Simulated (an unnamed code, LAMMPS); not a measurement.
# Which site? a vacancy of O in glassy 81B2O3-19MgO (mol %) (137 atoms), part 2 of 3

At which site of glassy 81B2O3-19MgO (mol %) (137 atoms) does a vacancy of O cost least, and what about the site decides it?

unnamed code; Kohn-Sham DFT, PBE, PAW (set soft_2), plane waves.

The cell: 50 B, 6 Mg and 81 O. The quench rate of 20 K/ps is many orders above laboratory rates. The network of bonds at the start is that of the classical potential that made the cell. Only the Γ point is sampled, in a cell whose shortest periodic width is 11 Å.

So far. Step 2 (Single point at the start): The r.m.s. force at the start is 1.2 eV/Å. Step 3 (Relaxation): The relaxation converged after 31 steps, 15.0 eV below its start, with a largest force component of 0.027 eV/Å.

## 4. Single point at the relaxed geometry

The electronic structure is read at the final geometry, in a run of its own.

Contents of input.yaml:

```yaml
crystal:
  lattice:
    - [11.4773, 0.0, 0.0]
    - [0.0, 11.4773, 0.0]
    - [0.0, 0.0, 11.4773]
  atoms:
    - { symbol: B, position: [0.30185, 0.32357, 0.22839] }
    - { symbol: B, position: [0.23774, 0.74536, 0.88291] }
    - { symbol: B, position: [0.52834, 0.42015, 0.95736] }
    - { symbol: B, position: [0.94814, 0.62728, 0.69128] }
    - { symbol: B, position: [0.76015, 0.22109, 0.64758] }
    - { symbol: B, position: [0.67437, 0.91846, 0.58298] }
    [... 125 atom lines left out ...]
    - { symbol: O, position: [0.50274, 0.34486, 0.04573] }
    - { symbol: O, position: [0.67874, 0.16694, 0.95639] }
    - { symbol: O, position: [0.00581, 0.48854, 0.40896] }
    - { symbol: O, position: [0.2666, 0.43724, 0.27559] }
    - { symbol: O, position: [0.37413, 0.96148, 0.78193] }
    - { symbol: O, position: [0.26697, 0.05414, 0.41707] }
kpoints:
  mp_grid: { grid: [1, 1, 1] }
hamiltonian:
  xc: pbe
scf:
  occupations: { method: fixed }
output:
  forces: true
  stress: true
  populations: true
  dos:
    method: { smearing: { sigma: 0.08 } }
    de: 0.1
    projected: { site_lists: { B: [B], Mg: [Mg], O: [O] } }
  eigenvalues: true
  write_density: true
  write_potential: true
  volumetric_format: npy
```

Launch:

```sh
dft run input.yaml --threads 4 --pin off --max-ram 8192MiB --backend cpu --events-out ev --progress --plain --runs-dir out
```

Numbers of over 12 decimals in the logs are rounded to 6 here.

Output:

```text
[...]
Crystal: 137 atoms, lattice volume = 1511.887 Å³
Basis set: ecut = 420 eV, 29423 PW (Γ), exchange–correlation on 160×160×160 points (8 copies of the dense FFT grid, shifted against one another)
Bands: 485, of which v1, the nominal top of the filled ones, is band 348 counted from 1 (347 counted from 0)
Symmetry: 1 space group operations
[...]
k-points: 1
[...]
SCF iter   1: F=—  HF=-65421.966367 eV  |F-HF|=—  |Δ(HF+E_count)|=         —  Δρ=3.67e-3  dr2=1.91e-1  ethr=1.77e-3  ⟨swp⟩=5.0  Hψ=1685  notcnv=0  defer=134
[...]
SCF iter   9: F=-65421.967743 eV  HF=-65421.967743 eV  |F-HF|=1.17e-8  |Δ(HF+E_count)|=   8.08e-8  Δρ=1.54e-6  dr2=3.29e-8  ethr=1.44e-11  ⟨swp⟩=23.0  Hψ=4804  notcnv=0
SCF 1 converged in 9 iterations: F = -65421.967743 eV  dr2 = 3.29e-8
[...]
WARN: The input density's exchange-correlation potential varies sharply where the density is thin. Do not read a vacuum level from v_tot or v_xc, or from such a field of the output density. On a cell that repeats whose density bears no net charge and no dipole along the vacuum's axis use v_es (v_loc + v_h of the components); [...]
SCF converged after 9 iterations
Free energy (F): -65421.967743 eV
[...]
Internal energy: -65421.967743 eV  (E = F + TS)
E sigma→0 (E₀):  -65421.967743 eV
Fermi energy:    2.401919 eV
[...]
--- Forces (eV/Å), atoms counted from 1 ---
  atom   1  B      0.01676707    -0.00507483    -0.01327790
  atom   2  B      0.00038193     0.00683088    -0.00408725
  atom   3  B     -0.00722160    -0.00590673     0.00590049
  atom   4  B      0.00000754     0.00207531     0.00287373
  atom   5  B     -0.00648183     0.00643246    -0.01306222
  atom   6  B      0.00076227     0.00828906     0.00706337
  atom   7  B      0.01076998    -0.00849605     0.01248476
  atom   8  B     -0.00456751    -0.00229504    -0.00086546
  atom   9  B      0.00358842    -0.00808224    -0.00651154
  atom  10  B     -0.00101385    -0.00055892    -0.00161903
  atom  11  B      0.00118094     0.01000385     0.01619862
  atom  12  B     -0.02757038    -0.00876638     0.00409274
  atom  13  B      0.00826043    -0.00647968    -0.01330019
  atom  14  B      0.00205664    -0.00166253     0.00540386
[...]
atom 136  O     -0.00182605     0.00353549     0.00384139
  atom 137  O      0.00034819    -0.00962720    -0.00383102
  max |Σ_I F_I| component: 1.02e-4 eV/Å
--- Stress (GPa, compression-positive) ---
       -0.731118      -0.571876       1.403185
       -0.571883      -1.367320      -0.373149
        1.403188      -0.373150      -0.113135
  P = ⅓ Tr σ = -0.7372 GPa (-7.372 kbar)
--- Band table (eV) ---
[...]
--- Löwdin populations: 137 sites ---
  site symbol       q [e]
     0      B      2.4136
     1      B      2.3852
     2      B      2.3258
[...]
136      O      6.3922
  spilling = 0.008763 (of n_electrons = 696.000000)
```

Elapsed: 37 s, on 4 threads of Arm Neoverse V1, shared host; peak memory 2.2 GiB; 2.4 min of CPU time.

The program notes that the exchange-correlation potential is rough where the density is thin.

Numbers from this run:

```yaml
free_energy: -65421.9677 eV
free_energy_per_atom: -477.5326 eV/atom
scf_cycles: 9
pressure: -0.7372 GPa
r_m_s_force_component: 0.00738 eV/Å
longest_force: 0.03076 eV/Å
fermi_energy: 2.402 eV
spacing_of_highest_filled_and_lowest_empty_level: 4.845 eV
spilling_of_the_projection: 0.008763
```

Löwdin charges by element and coordination (they lack the spilled electrons, 0.045 e an atom on average):

| element | coordination | atoms | mean charge (e) | spread | least | most |
| --- | --- | --- | --- | --- | --- | --- |
| B | all | 50 | 0.646 | 0.0377 | 0.551 | 0.705 |
| B | 3 | 42 | 0.656 | 0.0312 | 0.571 | 0.705 |
| B | 4 | 8 | 0.593 | 0.0218 | 0.551 | 0.618 |
| Mg | all | 6 | 1.67 | 0.0169 | 1.65 | 1.70 |
| Mg | 5 | 1 | 1.66 | 0 | 1.66 | 1.66 |
| Mg | 6 | 5 | 1.68 | 0.0166 | 1.65 | 1.70 |
| O | all | 81 | -0.447 | 0.108 | -0.869 | -0.345 |
| O | 2 | 53 | -0.388 | 0.0231 | -0.438 | -0.345 |
| O | 3 | 25 | -0.555 | 0.120 | -0.869 | -0.437 |
| O | 4 | 3 | -0.603 | 0.0351 | -0.633 | -0.554 |

States in the cell by windows of 1 eV, zero at the Fermi level; the larger projections on atomic orbitals stand beside the total:

| from (eV) | to (eV) | total | O p | B p |
| --- | --- | --- | --- | --- |
| -14 | -11 | 0.0 | 0.0 | 0.0 |
| -11 | -10 | 6.6 | 4.8 | 0.3 |
| -10 | -9 | 26.6 | 19.0 | 2.3 |
| -9 | -8 | 33.0 | 23.0 | 5.4 |
| -8 | -7 | 40.1 | 27.4 | 9.6 |
| -7 | -6 | 34.8 | 23.8 | 9.3 |
| -6 | -5 | 30.8 | 21.6 | 7.4 |
| -5 | -4 | 42.7 | 31.6 | 8.5 |
| -4 | -3 | 62.3 | 50.6 | 8.2 |
| -3 | -2 | 77.3 | 69.7 | 4.3 |
| -2 | -1 | 85.8 | 81.7 | 1.9 |
| -1 | 0 | 45.5 | 43.9 | 0.7 |
| 0 | 1 | 0.6 | 0.6 | 0.0 |
| 1 | 4 | 0.0 | 0.0 | 0.0 |
| 4 | 5 | 3.4 | 0.5 | 2.5 |

The curve was stored every 0.100 eV, coarse against its broadening of 0.08 eV, so these counts are rough.

With fixed occupations the program's Fermi level is the highest filled level; weight inside the gap is the broadening of levels at its edges.

Between -26 and -14 eV lie 162 more states.

The stored curve holds about 648 of the 696 electrons; the rest, give or take the few that broadening carries across the Fermi level, lie in deeper levels below its range.

The levels nearest the highest filled one (over half full), pooled over k-points and spins:

| level less the highest filled one (eV) | occupation |
| --- | --- |
| -0.328 | 2 |
| -0.312 | 2 |
| -0.261 | 2 |
| -0.188 | 2 |
| -0.0952 | 2 |
| 0 | 2 |
| 4.85 | 0 |
| 5.02 | 0 |
| 5.10 | 0 |
| 5.51 | 0 |
| 5.56 | 0 |
| 5.63 | 0 |

Valence density in the ab plane at fractional z = 0.409, with atoms of B and Mg and O within 0.2 Å of it. It is the smooth field of the valence electrons, not physical close to the nuclei.

Ten steps, logarithmic in the rise over the least value, from '0' (0 e/Å³) to '9' (20 e/Å³), each cell a mean:
```
00000001222233221111222100000000
00100000001233211321221000000000
23431000001233216884100000122111
46763100000111116884000002455433
46763100000000012321111113677533
23432000111100123211244323565321
01110000122212466422355321222100
00000000122223577643344210000000
00000000012223355432321100000000
11000000012222112234431000000000
43100000001221100146653100000013
76310000001221000147764210000136
76310000001111000124543221000136
43100000000121000001223443100023
10000000002786100000013565200001
00000000003898210000013665310000
11000000111464122110002343100001
43100001221101233310000110000124
64200011221000123210000000000135
54210111110000011135510000000134
32111122321000000179940000001123
11111124653211221158830000012222
00000136775323343112210000012211
00000024654323443111221000001110
```
Columns run along a (11.5 Å), rows up along b (11.5 Å). Atoms in or near the plane, at fractional coordinates: B at (0.60, 0.64), B at (0.38, 0.01), B at (0.38, 0.64), Mg at (0.61, 0.13), Mg at (0.38, 0.35), O at (0.63, 0.52), O at (0.07, 0.83), O at (0.86, 0.80), O at (0.50, 0.69), O at (0.01, 0.49), O at (0.27, 0.05).

Electrostatic potential energy in the ab plane at fractional z = 0.409, with atoms of B and Mg and O within 0.2 Å of it. With pseudopotentials it is smooth inside the atoms' cores, unlike the true potential.

Ten even steps from '0' (-47 eV) to '9' (9 eV), each cell a mean:
```
99999999987214889889999999999999
99999999998878887568899999999999
87789999999988872005899999999877
52138999999999872005899999644644
62027999999999987567899998201466
87678999999999988888877888524788
99999999999888733588744788889999
99999999997435510342467899999999
99999999986002655510068999999999
99999999997425899852379999999999
78999999999888999972148999999998
13899999999999999961026789999983
03899999999999999996553258999972
68999999998777899999974358999998
99999999986202689999997325999999
99999999985001689999998324999999
99999999987435899999999878999999
68999999999888988999999999999997
25999999999999998988889999999983
47899877899999999864478999999985
36899866789999999720037999999974
67899875347889999730058999999986
89999983004546778876789999999998
99999997434002678999999999999999
```
Columns run along a (11.5 Å; values clipped at the 3rd and 97th percentile), rows up along b (11.5 Å). Atoms in or near the plane, at fractional coordinates: B at (0.60, 0.64), B at (0.38, 0.01), B at (0.38, 0.64), Mg at (0.61, 0.13), Mg at (0.38, 0.35), O at (0.63, 0.52), O at (0.07, 0.83), O at (0.86, 0.80), O at (0.50, 0.69), O at (0.01, 0.49), O at (0.27, 0.05).

Filled and empty levels are parted by 4.85 eV (at Γ alone); a semilocal functional tends to put such gaps too low. In a disordered cell it changes from sample to sample, and tail or defect levels can set it. Mean Löwdin charges: B +0.65, Mg +1.67, O -0.45 e (they miss 0.88 % of the electrons, so they add up to more than the cell's charge). The largest share in the top eV of filled states is O p (97 % of the projected weight), and in the lowest eV of empty states B p (71 % of the projected weight).

## 5. Vacancy of O, site O92

The site has 2 bonded neighbours (B2) at 1.37 Å on average, by cutoffs that count no bonds between two metal atoms or like ions. The change is made in the relaxed cell and the atoms are relaxed again, with spin allowed.

Contents of input.yaml:

```yaml
crystal:
  lattice:
    - [11.4773, 0.0, 0.0]
    - [0.0, 11.4773, 0.0]
    - [0.0, 0.0, 11.4773]
  atoms:
    [... atom lines 1 to 88 left out ...]
    - { symbol: O, position: [0.07384, 0.65224, 0.28966] }
    - { symbol: O, position: [0.85403, 0.33484, 0.19713] }
    - { symbol: O, position: [0.92616, 0.88209, 0.14158] }
    - { symbol: O, position: [0.56902, 0.85663, 0.20275] }
    - { symbol: O, position: [0.51589, 0.05684, 0.89074] }
    - { symbol: O, position: [0.06716, 0.82541, 0.40868] }
    - { symbol: O, position: [0.85707, 0.8005, 0.41376] }
    [... atom lines 96 to 136 left out ...]
magnetization:
  spin_polarized: true
kpoints:
  mp_grid: { grid: [1, 1, 1] }
hamiltonian:
  xc: pbe
scf:
  occupations: { method: fermi_dirac, width: 0.025 }
  lower_state_search: "off"
output:
  forces: true
  eigenvalues: true
relax:
  f_tol: 0.05
  max_steps: 90
```

Output:

```text
[...]
Crystal: 136 atoms, lattice volume = 1511.887 Å³
Basis set: ecut = 420 eV, 29423 PW (Γ), exchange–correlation on 160×160×160 points (8 copies of the dense FFT grid, shifted against one another)
Bands: 482, of which v1, the nominal top of the filled ones, is band 345 counted from 1 (344 counted from 0)
Symmetry: 1 space group operations
[...]
k-points: 1
[...]
Starting moments: Σ|m| = 1.2 μB on 2 of 136 sites
[...]
SCF iter   1: F=—  HF=-64909.157050 eV  |F-HF|=—  |Δ(HF+E_count)|=         —  Δρ=5.73e-2 (↑5.70e-2 ↓5.73e-2)  dr2=1.84e2  dr2_m=1.14e-1  M=0.000 μB ∫|m|=0.221 μB  β_m=0.30  ethr=3.10e-3  ⟨swp⟩=7.0  Hψ=4503  notcnv=0  defer=59
[...]
spin=Collinear: Resta preconditioning applied to the charge; magnetization (m = ρ↑ − ρ↓) channel mixes plain (no charge-response kernel on spin).
SCF iter   2: F=—  HF=-64867.262269 eV  |F-HF|=—  |Δ(HF+E_count)|=    4.19e1  Δρ=3.04e-2 (↑3.02e-2 ↓3.04e-2)  dr2=5.64e1  dr2_m=5.73e-2  M=0.000 μB ∫|m|=0.189 μB  β_m=0.30  ethr=3.10e-3  ⟨swp⟩=3.0  Hψ=1766  notcnv=0  defer=258
SCF iter   3: F=—  HF=-64852.596009 eV  |F-HF|=—  |Δ(HF+E_count)|=    1.47e1  Δρ=1.55e-2 (↑1.53e-2 ↓1.55e-2)  dr2=1.04e1  dr2_m=2.88e-2  M=0.000 μB ∫|m|=0.328 μB  β_m=0.30  ethr=3.10e-3  ⟨swp⟩=3.5  Hψ=2162  notcnv=0  defer=265
[...]
SCF iter   7: F=—  HF=-64850.125329 eV  |F-HF|=—  |Δ(HF+E_count)|=   1.29e-2  Δρ=6.08e-4 (↑5.94e-4 ↓6.08e-4)  dr2=6.41e-3  dr2_m=2.53e-3  M=0.000 μB ∫|m|=0.062 μB  β_m=0.30  ethr=3.33e-6  ⟨swp⟩=2.0  Hψ=1650  notcnv=0  defer=266
[...]
spin-set hold released at iteration 7 (site moments contracting): the magnetisation degrees of freedom join the quasi-Newton model from the next iteration; the mixer history was flushed
SCF iter   8: F=—  HF=-64850.128987 eV  |F-HF|=—  |Δ(HF+E_count)|=   3.66e-3  Δρ=4.29e-4 (↑4.20e-4 ↓4.29e-4)  dr2=3.23e-3  dr2_m=1.46e-3  M=0.000 μB ∫|m|=0.049 μB  β_m=0.61  ethr=9.29e-7  ⟨swp⟩=2.0  Hψ=1388  notcnv=0  defer=266
[...]
SCF iter  12: F=-64850.135759 eV  HF=-64850.135761 eV  |F-HF|=1.18e-6  |Δ(HF+E_count)|=   4.23e-7  Δρ=6.44e-6 (↑6.36e-6 ↓6.44e-6)  dr2=1.97e-6  dr2_m=8.58e-8  M=0.000 μB ∫|m|=0.000 μB  ethr=1.56e-9  ⟨swp⟩=3.0  Hψ=2978  notcnv=0
WARN: the starting moments were not kept: the SCF closed with an absolute magnetisation of 3.5e-4 μB, where they sum to 1.2 μB in size (2 sites). That is at most 0.1 of that sum. Measured as dr2_m measures the in/out step, that magnetisation stands 9.4e-9 eV from none, [...]
SCF 1 converged in 12 iterations: F = -64850.135759 eV  dr2 = 1.97e-6
[...]
relax step   1: F+E_penalty+E_count = -64850.13575945 eV  Δ(F+E_penalty+E_count) = +0.000e0 eV  max|allowed force component| = 1.758e0 eV/Å  Δτ_max = 0.0000 Å  (12 SCF iters, dr2 threshold 6.25e-5 eV, accepted)
[... from here on, the SCF cycles and remarks between the steps are left out ...]
relax step   2: F+E_penalty+E_count = -64850.82885925 eV  Δ(F+E_penalty+E_count) = -6.931e-1 eV  max|allowed force component| = 1.453e0 eV/Å  Δτ_max = 0.1946 Å  (6 SCF iters, dr2 threshold 1.00e-4 eV, accepted)
relax step   3: F+E_penalty+E_count = -64851.33659656 eV  Δ(F+E_penalty+E_count) = -5.077e-1 eV  max|allowed force component| = 7.389e-1 eV/Å  Δτ_max = 0.1956 Å  (6 SCF iters, dr2 threshold 1.00e-4 eV, accepted)
relax step   4: F+E_penalty+E_count = -64851.47982145 eV  Δ(F+E_penalty+E_count) = -1.432e-1 eV  max|allowed force component| = 3.830e-1 eV/Å  Δτ_max = 0.0855 Å  (6 SCF iters, dr2 threshold 1.00e-4 eV, accepted)
relax step   5: F+E_penalty+E_count = -64851.54994670 eV  Δ(F+E_penalty+E_count) = -7.013e-2 eV  max|allowed force component| = 4.314e-1 eV/Å  Δτ_max = 0.0669 Å  (6 SCF iters, dr2 threshold 3.79e-5 eV, accepted)
relax step   6: F+E_penalty+E_count = -64851.58138532 eV  Δ(F+E_penalty+E_count) = -3.144e-2 eV  max|allowed force component| = 5.198e-1 eV/Å  Δτ_max = 0.0851 Å  (5 SCF iters, dr2 threshold 5.00e-5 eV, accepted)
relax step   7: F+E_penalty+E_count = -64851.48690702 eV  Δ(F+E_penalty+E_count) = +9.448e-2 eV  max|allowed force component| = 8.393e-1 eV/Å  Δτ_max = 0.2000 Å  (6 SCF iters, dr2 threshold 1.00e-4 eV, rejected (line search))
relax step   8: F+E_penalty+E_count = -64851.65048243 eV  Δ(F+E_penalty+E_count) = -6.910e-2 eV  max|allowed force component| = 1.909e-1 eV/Å  Δτ_max = 0.0970 Å  (11 SCF iters, accepted)
relax step   9: F+E_penalty+E_count = -64851.65972126 eV  Δ(F+E_penalty+E_count) = -9.239e-3 eV  max|allowed force component| = 1.153e-1 eV/Å  Δτ_max = 0.0255 Å  (5 SCF iters, dr2 threshold 4.91e-6 eV, accepted)
relax step  10: F+E_penalty+E_count = -64851.58479316 eV  Δ(F+E_penalty+E_count) = +7.493e-2 eV  max|allowed force component| = 4.045e-1 eV/Å  Δτ_max = 0.1500 Å  (10 SCF iters, rejected (line search))
relax step  11: F+E_penalty+E_count = -64851.67686108 eV  Δ(F+E_penalty+E_count) = -1.714e-2 eV  max|allowed force component| = 7.040e-2 eV/Å  Δτ_max = 0.0580 Å  (9 SCF iters, accepted)
relax step  12: F+E_penalty+E_count = -64851.67951092 eV  Δ(F+E_penalty+E_count) = -2.650e-3 eV  max|allowed force component| = 5.783e-2 eV/Å  Δτ_max = 0.0125 Å  (7 SCF iters, accepted)
relax step  13: F+E_penalty+E_count = -64851.68269141 eV  Δ(F+E_penalty+E_count) = -3.180e-3 eV  max|allowed force component| = 3.772e-2 eV/Å  Δτ_max = 0.0165 Å  (8 SCF iters, accepted)
SCF converged after 8 iterations
Magnetization: 0.0000 μB (345.0000 up, 345.0000 down)
Absolute magnetization: 0.0000 μB (∫|ρ↑−ρ↓|, with the PAW one-centre terms)
[...]
Per-site moments (μB) at R_I (Å): [(-8.219883365826113e-9, 0.573775), (-3.193662990219468e-10, 0.554970), (-5.141575168324202e-10, 0.561090), (1.5870592960848788e-11, 0.554280), (1.1425399727325036e-10, [...]
Free energy (F): -64851.682691 eV
[...]
Internal energy: -64851.682691 eV  (E = F + TS)
E sigma→0 (E₀):  -64851.682691 eV
Fermi energy:    4.821269 eV
[...]
Σ components = -64851.682691   (vs F -64851.682691, Δ=0.00e0)
--- Forces (eV/Å), atoms counted from 1 ---
  atom   1  B      0.01326668     0.03772299     0.01248740
  atom   2  B     -0.00572197    -0.00615534     0.00137936
  atom   3  B     -0.01085857    -0.00717938    -0.01237726
  atom   4  B      0.00116889     0.00620529     0.01004382
[...]
atom 136  O     -0.00559554    -0.00355059     0.00411640
  max |Σ_I F_I| component: 5.77e-5 eV/Å
--- Band table (eV) ---
[...]
--- Relaxed structure (13 steps of the walk, 11 accepted, 0 SCFs on fresh bases) ---
  F+E_penalty+E_count = -64851.68269141 eV   max|allowed force component| = 3.772e-2 eV/Å
  atoms:
    - { symbol: B, position: [0.316993, 0.315822, 0.223023] }
    - { symbol: B, position: [0.237855, 0.746009, 0.885282] }
    - { symbol: B, position: [0.529008, 0.428078, 0.955596] }
    - { symbol: B, position: [0.950629, 0.629017, 0.687753] }
[...]
- { symbol: O, position: [0.270446, 0.057427, 0.425517] }
```

It took 11 min on 4 threads; peak memory 3.7 GiB.

The program notes that starting moments were not kept.

The relaxation converged after 13 steps, 1.55 eV below its start, with a largest force component of 0.038 eV/Å.

(Continued in part 3 of 3.)

[Logs are printed without paths, hosts, clocks, repeated set-up lines and the standing remarks that a program may print on its own settings, such as how far it seeks lower states.]

[Hosts, paths, dates, database ids (printed as entryN), source tags and the programs' standing remarks are cut or masked in the printed files.]
